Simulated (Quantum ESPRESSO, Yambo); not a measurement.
# CdCl2 (1T monolayer): G0W0 with Yambo, start to end, part 3 of 3

Wanted: ground state, empty states, screening and self-energy for CdCl2 (1T monolayer).

Quantum ESPRESSO 7.5 and Yambo 5.3.0; PBE and many-body steps on it, plane waves. Known limits of the many-body steps: not at the basis limit; d shell near the gap, gap tends to lie low.

So far. Step 3 (Bands along the symmetry lines): The gap is 3.878 eV, as in the run before at this level. Step 4 (Empty states on the mesh, 6×6×1 mesh, 346 bands): On this mesh the gap is 3.878 eV.

## Step 6: Screening and self-energy, 6×6×1 mesh, 346 bands, screening to 142.9 eV

G0W0 replaces the xc potential by the self-energy, built once from these orbitals. Only a window of levels is corrected, while the sums run over the empty bands that the input names.

This step: G0W0 on PBE with spin-orbit coupling, plane waves, norm-conserving pseudopotentials.

Contents of gw3.in:

```
HF_and_locXC
gw0
dyson
ppa
em1d
rim_cut
rim_w
RandQpts= 3000000
RandGvec= 100 RL
CUTGeo= "slab z"
RandGvecW= 9 RL
EXXRLvcs= 94 Ry
VXCRLvcs= 376 Ry
Chimod= "HARTREE"
% BndsRnXp
 1 | 346 |
%
NGsBlkXp= 10.5 Ry
% LongDrXp
 1 | 1 | 0 |
%
% GbndRnge
 1 | 346 |
%
DysSolver= "n"
ExtendOut
PPAPntXp= 27.21138 eV
% QPkrange
 1 | 1 | 31 | 38 |
%
```

Started as:

```sh
OMP_NUM_THREADS=1 mpirun -n 4 yambo -F gw3.in -J gw3 -C gw3 > gw3.log
```

Output:

```text
 Yambo, version 5.3.0

 [02] CORE Variables Setup
 =========================

  [... cell, symmetries and grids as in the set-up ...]

  [02.05] Energies & Occupations
  ==============================

  [X] === General ===
  [X] Electronic Temperature                        :  0.000000  0.000000 [eV K]
  [X] Bosonic    Temperature                        :  0.000000  0.000000 [eV K]
  [X] Finite Temperature mode                       : no
  [X] El. density                                   :  0.17168E+24 [cm-3]
  [X] Fermi Level                                   : -3.559940 [eV]

  [X] === Gaps and Widths ===
  [X] Conduction Band Min                           :  3.878296 [eV]
  [X] Valence Band Max                              :  0.000000 [eV]
  [X] Filled Bands                                  :   34
  [X] Empty Bands                                   :    35   346
  [X] Direct Gap                                    :  3.878296 [eV]
  [X] Direct Gap localized at k                     :  1
  [X] Indirect Gap                                  :  3.878296 [eV]
  [X] Indirect Gap between kpts                     :  1  1
  [X] Last valence band width                       :  0.226857 [eV]
  [X] 1st conduction band width                     :  1.401559 [eV]

 [03] Transferred momenta grid and indexing
 ==========================================

 IBZ Q-points                                      :   7
 BZ  Q-points                                      :   36

 K/Q-points units:
 rlu = crystal or reduced units; cc = cartesian coordinates; iku = interal k-units

 Q [1]          [rlu]:  0.000000  0.000000  0.000000
 Q [2]          [rlu]: -0.28580E-17  0.16667       0.0000
 Q [3]          [rlu]: -0.57161E-17  0.33333       0.0000
 Q [4]          [rlu]:  0.85741E-17 -0.50000       0.0000
 Q [5]          [rlu]:  0.166667  0.166667  0.000000
 Q [6]          [rlu]:  0.166667  0.333333  0.000000
 Q [7]          [rlu]:  0.333333  0.333333  0.000000

 [04] Coloumb potential Random Integration (RIM)
 ===============================================

 Performing RIM of v_slab

  [04.01] RIM initialization
  ==========================

  * Diagonal components only detected *

  8 x (sBL volume)        :  0.041244 [a.u.]
  sBZ random points       :  3000000
  Points outside the sBZ  :  24000829
  RL volume               :  0.185599 [a.u.]
  Integrated volume       :  0.185593 [a.u.]

  [04.02] RIM integrals
  =====================

  Gamma point sphere radius             :  0.038480 [a.u.]
  Points outside the sphere             :  2398884
  [Int_sBZ(q=0) 1/q^2]*(Vol_sBZ)^(-1/3) =:  7.481119
                                 should be <:  7.795600

  Summary of Coulomb integrals for non-metallic bands |Q|[au] RIM/Bare

  Q [1] 0.100000E-4 0.959659 * Q [2] 0.163880 0.993965
  Q [5] 0.283849 1.023605 * Q [3] 0.327760 1.022740
  Q [6] 0.433586 1.017396 * Q [4] 0.491641 1.014567
  Q [7] 0.567698 1.011260
  Non-periodic chartesian directions : none
  Optical renormalization            :  28.34589 [au]
  Polarizability dimension           : length

 [05] Coloumb potential CutOffslab
 =================================

 Cut directionsZ
 Slab Cutoff:Z
 Symmetry test passed : yes

 [06] Dipoles
 ============

  [06.01] Setup: observables and procedures
  =========================================

  [WARNING] [x,Vnl] slows the Dipoles computation. To neglect it rename the ns.kb_pp file

 [07] Dynamic Dielectric Matrix (PPA)
 ====================================

 [WR./gw3//ndb.pp]---------------------------------------------------------------
  Brillouin Zone Q/K grids (IBZ/BZ)                :    7   36    7   36
  RL vectors                                       :  24237 [WF]
  Coulomb cutoff potential                         : slab z
  Electronic Temperature                           :  0.000000 [K]
  Bosonic    Temperature                           :  0.000000 [K]
  PPA    diel. fun.  energies                      : Perdew, Burke & Ernzerhof(X)+Perdew, Burke & Ernzerhof(C)
  wavefunctions                                    : Perdew, Burke & Ernzerhof(X)+Perdew, Burke & Ernzerhof(C)
  Global Gauge                                     : length
  X matrix size                                    :   761
  X band range                                     :     1   346
  X e/h energy range                               : -1.000000 -1.000000 [eV]
  X Time ordering                                  : R
  X Hxc Kernel                                     : HARTREE
  X Drude frequency                                :  0.000000  0.000000
  X poles                                          :  100.0000 [o/o]
  RL vectors in the sum                            :  24237
  [r,Vnl] included                                 : yes
  Field direction                                  :  0.707107E-5  0.707107E-5   0.00000
  BZ energy Double Grid                            : no
  BZ energy DbGd points                            : 0
  BZ Q point size factor                           : -1.000000
  X Optical Averaged directions                    : none

 [08] Local Exchange-Correlation + Non-Local Fock
 ================================================

 [VXC] Plane waves :  164551
 [EXS] Plane waves :  20607

 QP @ state[ 1 ] K range:  1  1
 QP @ state[ 1 ] b range:   31   38

 [xc] Functional : Perdew, Burke & Ernzerhof(X)+Perdew, Burke & Ernzerhof(C)
 [xc] LIBXC used to calculate xc functional
  PP Number of Atomic Species                      :  2
  NLCC RL compoments                               :  164551
  PP Number of Atomic Species                      :  2
  NLCC RL compoments                               :  164551

 [xc] E_xc :  -21.15103 [Ha]
      E_xc :  -42.30207 [Ry]

  Local XC kind (lXC) : Perdew, Burke & Ernzerhof(X)+Perdew, Burke & Ernzerhof(C)
  Non-Local XC kind (nlXC) : Hartree-Fock

  Corrections @ K [1] :  [eV]
 <31|nlXC|31> = -20.45098 -0.59856E-18 <31|lXC|31> = -16.17156 -0.303429E-7
 <32|nlXC|32> = -20.45098  0.10639E-16 <32|lXC|32> = -16.17156  0.301545E-7
 <33|nlXC|33> = -20.24326 -0.19264E-17 <33|lXC|33> = -16.02066 -0.742102E-6
 <34|nlXC|34> = -20.24326 -0.22076E-17 <34|lXC|34> = -16.02066  0.742105E-6
 <35|nlXC|35> = -7.470416  0.23064E-18 <35|lXC|35> = -11.55294 -0.154524E-6
 <36|nlXC|36> = -7.470416  0.10824E-18 <36|lXC|36> = -11.55294  0.202415E-7
 <37|nlXC|37> = -4.517276  0.40749E-18 <37|lXC|37> = -8.575861  0.224186E-7
 <38|nlXC|38> = -4.517276 -0.32350E-18 <38|lXC|38> = -8.575862 -0.153773E-6

 [09] Dyson equation: Newton solver
 ==================================

  [09.01] RIM-W interpolation
  ===========================

  [WARNING] RIM-W works only for 2D semiconductors with slab cutoff
  Found compatible q grid: 2D
  q_min[ 1 ]:  0.16667      0.40597E-12   0.0000     [rlu]
   0.166667  0.083333  0.000000 [iku]
  q_min[ 2 ]:  0.28580E-17  0.16667       0.0000     [rlu]
   0.28580E-17  0.16667       0.0000     [iku]
  G-vectors :   9
  G-vectors loaded:   61
  Number of interpolated frequencies:  2

  Evaluating coefficients q = 0
  Evaluating coefficients q = 0

  [09.02] RIM-W integrals
  =======================

  8 x (sBL volume)        :  0.041244 [a.u.]
  sBZ random points       :  3000000
  Points outside the sBZ  :  24000829
  RL volume               :  0.185599 [a.u.]
  Integrated volume       :  0.185593 [a.u.]

  [09.03] RIM integrals
  =====================

  Comparison between head Wc = W - v averages: < Wc > [au] RIM-W/RIM

   < -Wc [Q = 1] > 0.151495E-1 0.883130E-5 * < -Wc [Q = 2] > 0.003612 0.003485
   < -Wc [Q = 3] > 0.750274E-3 0.739036E-3 * < -Wc [Q = 4] > 0.269609E-3 0.267087E-3
   < -Wc [Q = 5] > 0.001064 0.001046 * < -Wc [Q = 6] > 0.375799E-3 0.372404E-3
   < -Wc [Q = 7] > 0.187644E-3 0.186783E-3

  Comparison between head Wc = W - v averages: < Wc > [au] RIM-W/RIM

   < -Wc [G = 1,G`=0] > 0.151495E-1 0.883130E-5 * < -Wc [G = 2,G`=0] >-0.001323 0.000000
   < -Wc [G = 3,G`=0] >-0.001323 0.000000 * < -Wc [G = 4,G`=0] > 0.206812E-4  0.00000
   < -Wc [G = 5,G`=0] > 0.206844E-4  0.00000 * < -Wc [G = 6,G`=0] > 0.778185E-4  0.00000
   < -Wc [G = 7,G`=0] > 0.778169E-4  0.00000 * < -Wc [G = 8,G`=0] >-0.192697E-4  0.00000
   < -Wc [G = 9,G`=0] >-0.192700E-4  0.00000

 [10] G0W0 (W PPA)
 =================

 [  GW  ] Bands range     :     1   346
 [GW/PPA] G damping       :  0.100000 [eV]

 QP @ state[ 1 ] K range:  1  1
 QP @ state[ 1 ] b range:   31   38

  Sc/G bands                                       :     1   346
  Sc/G damping                                     :  0.100000 ev
  Sc bands terminator                              : no
  Sx RL components                                 :  20607

  QP @ state[ 1 ] K range                          :  1  1
  QP @ state[ 1 ] b range                          :   31   38
  GF energies kind                                 : Perdew, Burke & Ernzerhof(X)+Perdew, Burke & Ernzerhof(C)
  GF WF`s kind                                     : Perdew, Burke & Ernzerhof(X)+Perdew, Burke & Ernzerhof(C)
  Xs energies kind                                 : Perdew, Burke & Ernzerhof(X)+Perdew, Burke & Ernzerhof(C)
  Xs WF`s kind                                     : Perdew, Burke & Ernzerhof(X)+Perdew, Burke & Ernzerhof(C)

 [14] Game Over & Game summary
```

This step gave:

```yaml
g0w0_gap_on_the_points_computed: 6.680 eV
starting_gap_on_the_mesh: 3.878 eV
k_of_the_valence_top: 0, 0, 0
k_of_the_conduction_bottom: 0, 0, 0
least_direct_g0w0_gap_on_the_computed_points: 6.680 eV
z_at_the_valence_top: 0.8031
z_at_the_conduction_bottom: 0.8463
```

The gap on the mesh goes from 3.88 eV to 6.68 eV, a correction of +2.80 eV.

Limits: finite bands, cutoff and mesh; d shell near the gap, gap tends to lie low. v1 is the top filled band, c1 the lowest empty one. The levels before and after the correction (eV, zero at the valence-band top of each column):

```tsv
	conduction bottom	valence top
Kohn-Sham	3.88	0.00
G0W0	6.68	0.00
```

```tsv
	level	energy (eV)
Kohn-Sham	Γ v4-v3	-0.048
Kohn-Sham	Γ v2-v1	0.000
Kohn-Sham	Γ c1-c2	3.878
Kohn-Sham	Γ c3-c4	6.213
G0W0	Γ v4-v3	-0.050
G0W0	Γ v2-v1	0.000
G0W0	Γ c1-c2	6.680
G0W0	Γ c3-c4	8.810
```

## Step 7: Where the time went

Times are wall times on the hardware named with each run, good to a factor of about two.

```tsv
step	time	memory (GiB)
ground state	2.6 min	2.0
bands along the symmetry lines	1.9 min	1.2
empty states on the mesh	10 min	5.0
```

## Step 8: Summary of results

```yaml
pbe_gap: 3.88 eV, direct
g0w0_gap_on_the_mesh: 6.68 eV
gw_settings: 6×6×1 mesh, 346 bands, screening to 142.9 eV, Godby-Needs plasmon pole
known_limits: not at the basis limit; d shell near the gap, gap tends to lie low
```

In words: G0W0 moves the gap on the mesh from 3.88 eV to 6.68 eV (+2.80 eV), with Z of 0.80 and 0.85 at the edges. Only 1 of the mesh's irreducible points was corrected, so a valley elsewhere could overtake. The dearest step here is «screening and self-energy». Bands and cutoff are finite, so the gap is not at the basis limit. The miss can reach some tenths of an eV and take either sign; the mesh is an error of its own. In the G0W0 run levels were corrected at 1 k point alone, so a gap called «on the mesh» is the least over those, and an edge elsewhere would be missed. A d shell, filled or nearly so, lies near the gap. One-shot GW converges very slowly in bands there, not always from below, and on a semilocal start the gap tends to come out low; starts rich in exact exchange can overshoot instead.

[Paths, hosts, dates, memory and timing lines, banners, echoed tables and standing remarks are left out of the program output.]

[Logs are printed without paths, hosts, clocks, repeated set-up lines and the standing remarks that a program may print on its own settings, such as how far it seeks lower states.]

[Runs of the session that timed out or met a known fault of the program may be left out.]

[Hosts, paths, dates, database ids (printed as entryN), source tags and the programs' standing remarks are cut or masked in the printed files.]
